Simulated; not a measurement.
# Pd/BeO/Pd: conductance against the thickness of the layer, part 4 of 6

How fast does the current through Pd/BeO/Pd fall with each added layer? Both electrodes are Pd fcc(111); the barrier is BeO wurtzite(0001) (whole bilayers). In the first transport cell, after relaxation, the nearest pair of electrode and barrier is Pd–O at 2.79 Å, at a slant, too long for a bond, at the lower face and Pd–O at 2.75 Å, along the normal, at the upper one. A gap without bonds adds to the barrier. All share a net of side 2.748 Å, which strains the lower electrode by -1.4 % and the barrier by +1.4 %, against typed lattice constants near PBE's. The first steps treat the bulk electrodes alone.

PBE DFT, plane waves, PAW files (the session's first sound run).

So far, transmission at the Fermi level (a spin, zone mean): step 4 (the open system: T(E)) 0.00126. Also channels of the lower lead: step 4 1.23.

### Step 5. Conductance on a fine mesh, atomic planes in the barrier 4, gap between the electrodes 7.22 Å

Level of this step: PBE DFT, plane waves, PAW files; ballistic transmission by layer matching between semi-infinite leads.

System of this step: Pd/BeO/Pd. The cell holds 20 atoms: 16 Pd, 2 O and 2 Be. Cell: a = 2.748 Å, b = 2.748 Å, c = 53.555 Å, α = 90.0°, β = 90.0°, γ = 120.0°. Regions: left electrode, 8 atoms (8 Pd); barrier, 4 atoms (2 O and 2 Be); right electrode, 8 atoms (8 Pd). Vacuum lies along c.

The conductance needs T(E) within ten thermal energies of the Fermi level, on steps under 1.5 kT, and a finer mesh (36×36), since the current can rest on few wavevectors.

input.yaml reads:

```yaml
crystal:
  lattice:
    - [2.748, 0.0, 0.0]
    - [-1.374, 2.3798378096, 0.0]
    - [0.0, 0.0, 53.5545705035]
  atoms:
    - { symbol: Pd, position: [0.66666667, 0.33333333, 0.1307077983] }
    - { symbol: Pd, position: [0.0, 0.0, 0.173826581] }
    - { symbol: Pd, position: [0.33333333, 0.66666667, 0.2169453636] }
    - { symbol: Pd, position: [0.66666667, 0.33333333, 0.2600641463] }
    - { symbol: Pd, position: [0.0, 0.0, 0.3031829289] }
    - { symbol: Pd, position: [0.33333333, 0.66666667, 0.3463017116] }
    - { symbol: Pd, position: [0.66666667, 0.33333333, 0.3894204943] }
    - { symbol: Pd, position: [0.0, 0.0, 0.4321997221] }
    - { symbol: O, position: [0.33333333, 0.66666667, 0.4749710466] }
    - { symbol: Be, position: [0.66666667, 0.33333333, 0.4824095096] }
    - { symbol: O, position: [0.66666667, 0.33333333, 0.5156508714] }
    - { symbol: Be, position: [0.33333333, 0.66666667, 0.5241018536] }
    - { symbol: Pd, position: [0.66666667, 0.33333333, 0.566996017] }
    - { symbol: Pd, position: [0.0, 0.0, 0.6105795057] }
    - { symbol: Pd, position: [0.33333333, 0.66666667, 0.6536982884] }
    - { symbol: Pd, position: [0.66666667, 0.33333333, 0.6968170711] }
    - { symbol: Pd, position: [0.0, 0.0, 0.7399358537] }
    - { symbol: Pd, position: [0.33333333, 0.66666667, 0.7830546364] }
    - { symbol: Pd, position: [0.66666667, 0.33333333, 0.826173419] }
    - { symbol: Pd, position: [0.0, 0.0, 0.8692922017] }
kpoints:
  mp_grid: { grid: [12, 12, 1] }
scf:
  occupations: { method: fermi_dirac, width: 0.1 }
  max_iter: 150
hamiltonian:
  xc: pbe
output:
  transmission:
    kmesh: [36, 36]
    e_range: [-0.26, 0.27]
    de: 0.0375
    leads: [[3, 4], [16, 17]]
```

Command:

```sh
dft run input.yaml --threads 4 --pin off --max-ram 10240MiB --backend cpu --events-out ev --progress --plain --runs-dir out
```

Numbers of over 12 decimals in the logs are rounded to 6 here.

Output:

```text
[...]
Crystal: 20 atoms, lattice volume = 350.236 Å³
Basis set: ecut = 420 eV, 6833 PW (Γ)
Bands: 183, of which v1, the nominal top of the filled ones, is band 152 counted from 1 (151 counted from 0)
Symmetry: 6 space group operations
[...]
k-points: 19 of 144 (time reversal used)
[...]
SCF iter   1: F=—  HF=-112891.222221 eV  |F-HF|=—  |Δ(HF+E_count)|=         —  Δρ=6.13e-2  dr2=1.51e3  ethr=1.77e-3  ⟨swp⟩=6.6  Hψ=13853  notcnv=0  defer=136
[...]
SCF iter  15: F=-112889.499946 eV  HF=-112889.499946 eV  |F-HF|=6.75e-8  |Δ(HF+E_count)|=   4.98e-9  Δρ=2.32e-6  dr2=7.42e-8  ethr=3.29e-11  ⟨swp⟩=11.6  Hψ=11876  notcnv=0
SCF 1 converged in 15 iterations: F = -112889.499946 eV  dr2 = 7.42e-8
[...]
transmission: 560 of 5588 steps passed
transmission: 1120 of 5588 steps passed
[...]
transmission: 5588 of 5588 steps passed
SCF converged after 15 iterations
Free energy (F): -112889.499946 eV
[...]
Internal energy: -112888.457970 eV  (E = F + TS)
E sigma→0 (E₀):  -112888.978958 eV
Entropy (-TS):   -1.041976 eV (-52.099 meV/atom)
Fermi energy:    12.700827 eV
[...]
--- Band table (eV; the first three rows and the last of 19) ---
  k-point 0: bands = [... 148 lower, 11.9824, 11.9824, 12.0224, 12.0224, 12.2482, 12.2482, 12.2965, 12.2965, ... 27 higher]
  k-point 1: bands = [... 148 lower, 11.7786, 11.8772, 11.9465, 11.9867, 12.0266, 12.0539, 12.1642, 12.2532, ... 27 higher]
  k-point 2: bands = [... 148 lower, 11.7701, 11.7878, 11.9871, 11.9880, 12.0265, 12.2449, 12.2577, 12.3046, ... 27 higher]
  k-point 18: bands = [... 148 lower, 12.4928, 12.4987, 12.5015, 12.5041, 17.6100, 18.7356, 18.8756, 18.8778, ... 27 higher]
--- Transmission ---
  basis      : 55 plane waves across, 44 finite elements along
  points     : 127, standing for a mesh of 36 x 36
  filling    : by the input's occupations and mesh, since the crystals that have channels conduct as metals do. If one of these is a semiconductor, that mesh has misplaced its level
[...]
filled         : 22.9 meV over the level at which it is neutral
    channels       : 1.155864e0 a spin
    conductance    : 1.3900e15 S/m² at 300 K; may be off by some 0.0 % by where its bands' edges are placed, 1.9 % from the k-mesh, 6.9 % from the distance to neutral
    slowest decay  : 0.0320 /Å at (0.1944, 0.1667)
[...]
filled         : 23.1 meV over the level at which it is neutral
    channels       : 1.155864e0 a spin
[...]
slowest decay  : 0.0300 /Å at (0.1944, 0.1667)
  junction   : crystal 0 to crystal 1, 14.38 to 37.77 Å
    transmission   : 6.141055e-2 a spin
    conductance    : 7.5316e13 S/m² at 300 K (7.4733e13 on every other point, 7.5545e13 on every other energy)
    error estimate : 0.3 % from the energy spacing and 2.5 % from band edges of the leads and from resonances (wavevectors taken as independent; lower de), 1.5 % from the k-mesh, 7.0 % from the steps of its leads' Hamiltonians or their offsets (lay more layers), 6.6 % from the distance to neutral
    resistance     : 1.2557e-2 Ω µm² beyond half of each lead's own
```

It took 3.5 min on 4 threads of Arm Neoverse V1, shared host; peak memory 1.9 GiB; 12 min of CPU time.

This step gave:

| Item | Value |
| --- | --- |
| free energy | -112889.4999 eV |
| Fermi energy | 12.70 eV |
| transmission at the Fermi level (a spin, zone mean) | 0.06141 |
| channels of the lower lead | 1.156 |
| channels of the upper lead | 1.156 |
| ballistic conductance of the lower lead | 1.39e15 S/m² |
| potential step in the upper lead | 5 meV |
| ballistic conductance of the upper lead | 1.39e15 S/m² |
| junction conductance | 7.53e13 S/m² |
| error estimates by source, in the log's order | 0.3, 2.5, 1.5, 7, 6.6 % |
| resistance-area product beyond the leads | 0.01256 Ω um² |

One spin. The transmission, zone mean by energy, zero at the Fermi level:

```tsv
energy (eV)	transmission, zone mean
-0.260	0.0974
-0.223	0.0972
-0.185	0.0964
-0.147	0.0921
-0.110	0.0869
-0.072	0.0789
-0.035	0.0687
0.003	0.0614
0.040	0.0563
0.077	0.0522
0.115	0.0490
0.152	0.0460
0.190	0.0436
0.228	0.0417
0.265	0.0399
```

One spin. Open channels, zone mean against energy, zero at the Fermi level:

```tsv
energy (eV)	lower lead	upper lead
-0.260	1.84	1.84
-0.223	1.87	1.87
-0.185	1.79	1.79
-0.147	1.69	1.69
-0.110	1.60	1.60
-0.072	1.45	1.45
-0.035	1.28	1.28
0.003	1.16	1.16
0.040	1.03	1.03
0.077	0.982	0.982
0.115	0.871	0.871
0.152	0.834	0.834
0.190	0.718	0.718
0.228	0.704	0.704
0.265	0.480	0.480
```

Transmission over k1 and k2. At 0.0025 eV from the Fermi level.

Ten even steps from '_' (0.000) to '@' (0.356), each cell a mean:
```
______..________________________________________________________________
________________________________________________________________________
________________________________________________________________________
__________________..............________________________________________
________________....::::::::::::::....__________________________________
______________....::::--========----::::....____________________________
____________....::----==++++****++++==----::::..________________________
____________....::--==++****########**++++==--::..______________________
______________..::--==**####%%@@@@@@%%%%##**++==--::..__________________
______________..::--==++**%%@@@@@@@@@@@@@@%%##++==--::..__________..____
________________..::--==++##%%@@@@%%##@@@@@@%%**++==::....______________
__________________..::--==**##%%@@@@@@@@@@@@@@##**++==::....____________
____________________..::--==**##%%@@@@@@@@@@%%%%##++==--::..____________
______________________..::--==++****##%%%%%%%%##**++==--::....__________
__________________________..::--====++++********++====--::....__________
____________________________....::::----==++++====----::::....__________
________________________________......::::--------::::......____________
________________________________________................________________
________________________________________________________________________
________________________________________________________________________
________________________________________________________________________
__________________________________________________________________..____
```
Columns: k1 (b1) from -0.5 to 0.472; rows upwards: k2 (b2) from -0.5 to 0.472.

G = 7.5e13 S/m² (1/G = 0.0133 Ω µm²). The largest error estimate is 7 %, from the leads' potential steps. In the worse lead the potential repeats within 8 meV, which the program lets pass, though it still puts 7 % of error on the junction's conductance through them. By hand, Landauer's formula with T at one energy: G = (e²/h) ΣT / A = 3.874e-5 S × 0.123 / 6.540 Å² = 7.3e13 S/m², with T summed over both spins. The printed value averages T over the Fermi window and is 1.0 times this.

### Step 6. Conductance on a fine mesh, 24 atoms

System of this step: Pd/BeO/Pd. The cell holds 24 atoms: 16 Pd, 4 O and 4 Be. Cell: a = 2.748 Å, b = 2.748 Å, c = 57.947 Å, α = 90.0°, β = 90.0°, γ = 120.0°. Regions: left electrode, 8 atoms (8 Pd); barrier, 8 atoms (4 O and 4 Be); right electrode, 8 atoms (8 Pd). Vacuum lies along c.

Barrier layers are added or taken out in the middle, and the relaxed faces stay.

input.yaml reads:

```yaml
crystal:
  lattice:
    - [2.748, 0.0, 0.0]
    - [-1.374, 2.3798378096, 0.0]
    - [0.0, 0.0, 57.9467606215]
  atoms:
    - { symbol: Pd, position: [0.66666667, 0.33333333, 0.1208005404] }
    - { symbol: Pd, position: [0.0, 0.0, 0.1606510491] }
    - { symbol: Pd, position: [0.33333333, 0.66666667, 0.2005015578] }
    - { symbol: Pd, position: [0.66666667, 0.33333333, 0.2403520664] }
    - { symbol: Pd, position: [0.0, 0.0, 0.2802025751] }
    - { symbol: Pd, position: [0.33333333, 0.66666667, 0.3200530837] }
    - { symbol: Pd, position: [0.66666667, 0.33333333, 0.3599035924] }
    - { symbol: Pd, position: [0.0, 0.0, 0.3994402835] }
    - { symbol: O, position: [0.33333333, 0.66666667, 0.4389696703] }
    - { symbol: Be, position: [0.66666667, 0.33333333, 0.4458443202] }
    - { symbol: O, position: [0.66666667, 0.33333333, 0.4765660867] }
    - { symbol: Be, position: [0.33333333, 0.66666667, 0.4838677677] }
    - { symbol: O, position: [0.33333333, 0.66666667, 0.5144030636] }
    - { symbol: Be, position: [0.66666667, 0.33333333, 0.5217353848] }
    - { symbol: O, position: [0.66666667, 0.33333333, 0.5523630781] }
    - { symbol: Be, position: [0.33333333, 0.66666667, 0.5601735013] }
    - { symbol: Pd, position: [0.66666667, 0.33333333, 0.5998164162] }
    - { symbol: Pd, position: [0.0, 0.0, 0.6400964076] }
    - { symbol: Pd, position: [0.33333333, 0.66666667, 0.6799469163] }
    - { symbol: Pd, position: [0.66666667, 0.33333333, 0.7197974249] }
    - { symbol: Pd, position: [0.0, 0.0, 0.7596479336] }
    - { symbol: Pd, position: [0.33333333, 0.66666667, 0.7994984422] }
    - { symbol: Pd, position: [0.66666667, 0.33333333, 0.8393489509] }
    - { symbol: Pd, position: [0.0, 0.0, 0.8791994596] }
kpoints:
  mp_grid: { grid: [12, 12, 1] }
scf:
  occupations: { method: fermi_dirac, width: 0.1 }
  max_iter: 150
hamiltonian:
  xc: pbe
output:
  transmission:
    kmesh: [36, 36]
    e_range: [-0.26, 0.27]
    de: 0.0375
    leads: [[3, 4], [20, 21]]
```

Output:

```text
[...]
Crystal: 24 atoms, lattice volume = 378.960 Å³
Basis set: ecut = 420 eV, 7411 PW (Γ)
Bands: 192, of which v1, the nominal top of the filled ones, is band 160 counted from 1 (159 counted from 0)
Symmetry: 6 space group operations
[...]
k-points: 19 of 144 (time reversal used)
[...]
SCF iter   1: F=—  HF=-114219.194944 eV  |F-HF|=—  |Δ(HF+E_count)|=         —  Δρ=7.13e-2  dr2=2.69e3  ethr=1.77e-3  ⟨swp⟩=6.7  Hψ=14530  notcnv=0  defer=144
[...]
SCF iter  17: F=-114215.736594 eV  HF=-114215.736594 eV  |F-HF|=5.76e-8  |Δ(HF+E_count)|=   3.97e-9  Δρ=1.42e-6  dr2=5.99e-8  ethr=3.13e-11  ⟨swp⟩=11.8  Hψ=12316  notcnv=0
SCF 1 converged in 17 iterations: F = -114215.736594 eV  dr2 = 5.99e-8
[...]
transmission: 635 of 6350 steps passed
transmission: 1270 of 6350 steps passed
[...]
transmission: 6350 of 6350 steps passed
SCF converged after 17 iterations
Free energy (F): -114215.736594 eV
[...]
Internal energy: -114214.692880 eV  (E = F + TS)
E sigma→0 (E₀):  -114215.214737 eV
Entropy (-TS):   -1.043715 eV (-43.488 meV/atom)
Fermi energy:    12.322611 eV
[...]
--- Band table (eV; the first three rows and the last of 19) ---
  k-point 0: bands = [... 156 lower, 11.6003, 11.6003, 11.6439, 11.6439, 11.8676, 11.8676, 11.9041, 11.9177, ... 28 higher]
  k-point 1: bands = [... 156 lower, 11.4000, 11.5026, 11.5605, 11.6049, 11.6483, 11.6822, 11.7728, 11.8727, ... 28 higher]
  k-point 2: bands = [... 156 lower, 11.4097, 11.4175, 11.5919, 11.6060, 11.6486, 11.8775, 11.8939, 11.9262, ... 28 higher]
  k-point 18: bands = [... 156 lower, 12.1147, 12.1204, 12.1217, 12.1260, 17.0735, 18.2393, 18.4971, 18.4991, ... 28 higher]
--- Transmission ---
  basis      : 55 plane waves across, 50 finite elements along
  points     : 127, standing for a mesh of 36 x 36
[...]
filled         : 22.8 meV over the level at which it is neutral
    channels       : 1.155864e0 a spin
[...]
slowest decay  : 0.0321 /Å at (0.1944, 0.1667)
[...]
filled         : 23.2 meV over the level at which it is neutral
    channels       : 1.155864e0 a spin
[...]
slowest decay  : 0.0298 /Å at (0.1944, 0.1667)
  junction   : crystal 0 to crystal 1, 14.38 to 42.17 Å
    transmission   : 1.267616e-3 a spin
[...]
resistance     : 6.4231e-1 Ω µm² beyond half of each lead's own
```

Run time: 4.4 min. Hardware: 4 threads; peak memory 2.1 GiB.

This step gave:

```yaml
free_energy: -114215.7366 eV
fermi_energy: 12.32 eV
transmission_at_the_fermi_level_a_spin_zone_mean: 0.001268
potential_step_in_the_upper_lead: 4.4 meV
junction_conductance: 1.56e12 S/m²
error_estimates_by_source_in_the_log_s_order: 0, 25.6, 2.6, 4.8, 7 %
resistance_area_product_beyond_the_leads: 0.6423 Ω um²
```

One spin. Table of transmission, zone mean by energy, zero at the Fermi level:

```tsv
energy (eV)	transmission, zone mean
-0.260	0.00222
-0.223	0.00213
-0.185	0.00204
-0.147	0.00194
-0.110	0.00182
-0.072	0.00168
-0.035	0.00142
0.003	0.00127
0.040	0.00117
0.077	0.00104
0.115	9.6e-4
0.152	8.8e-4
0.190	8.0e-4
0.228	7.4e-4
0.265	6.8e-4
```

One spin. The open channels, zone mean by energy, zero at the Fermi level:

```tsv
energy (eV)	lower lead	upper lead
-0.260	1.84	1.84
-0.223	1.87	1.87
-0.185	1.79	1.79
-0.147	1.69	1.69
-0.110	1.60	1.59
-0.072	1.45	1.45
-0.035	1.28	1.28
0.003	1.16	1.16
0.040	1.03	1.03
0.077	0.982	0.982
0.115	0.871	0.871
0.152	0.834	0.834
0.190	0.718	0.718
0.228	0.704	0.704
0.265	0.480	0.480
```

Transmission over k1 and k2. At 0.0025 eV from the Fermi level.

Values in units of 1e-2, 12 rows by 16 columns, each cell a mean:
```
0.1 0.1 0.1 0.0 0.0 0.0 0.1 0.1 0.0 0.1 0.0 0.0 0.0 0.0 0.0 0.0
0.1 0.0 0.0 0.0 0.0 0.0 0.0 0.0 0.0 0.0 0.0 0.0 0.0 0.0 0.0 0.0
0.0 0.0 0.0 0.0 0.0 0.0 0.0 0.0 0.0 0.0 0.0 0.0 0.0 0.0 0.0 0.0
0.0 0.0 0.0 0.0 0.0 0.2 0.3 0.2 0.1 0.0 0.0 0.0 0.0 0.0 0.0 0.0
0.1 0.0 0.0 0.0 0.1 0.5 0.9 1.2 0.8 0.3 0.1 0.0 0.0 0.0 0.1 0.0
0.1 0.0 0.0 0.0 0.0 0.4 1.1 1.7 1.6 1.2 0.4 0.0 0.0 0.0 0.0 0.0
0.0 0.1 0.0 0.0 0.0 0.1 0.6 1.3 1.7 1.5 0.8 0.2 0.0 0.0 0.0 0.1
0.0 0.0 0.0 0.0 0.0 0.0 0.1 0.3 0.7 0.8 0.5 0.2 0.0 0.0 0.0 0.1
0.0 0.0 0.0 0.0 0.0 0.0 0.0 0.0 0.1 0.1 0.1 0.0 0.0 0.0 0.0 0.0
0.0 0.0 0.0 0.0 0.0 0.0 0.0 0.0 0.0 0.0 0.0 0.0 0.0 0.0 0.0 0.0
0.1 0.0 0.0 0.0 0.0 0.0 0.1 0.1 0.0 0.0 0.0 0.0 0.0 0.0 0.0 0.1
0.0 0.0 0.0 0.0 0.0 0.0 0.1 0.0 0.1 0.1 0.1 0.0 0.0 0.1 0.1 0.0
```
Columns: k1 (b1) from -0.5 to 0.472; rows upwards: k2 (b2) from -0.5 to 0.472.

G = 1.6e12 S/m² (1/G = 0.643 Ω µm²), 0.021 times the step before of this kind. Apart from band edges and resonances, the largest error estimate is 7 %, from the leads' distance from neutrality. For edges and narrow resonances that could lie between the energies solved the program puts 26 %, while dropping every other energy moves G by 0 %. In the worse lead the potential repeats within 8 meV, which the program lets pass.

(Continued in part 5 of 6.)

[Logs are printed without paths, hosts, clocks, repeated set-up lines and the standing remarks that a program may print on its own settings, such as how far it seeks lower states.]

[Hosts, paths, dates, database ids (printed as entryN), source tags and the programs' standing remarks are cut or masked in the printed files.]
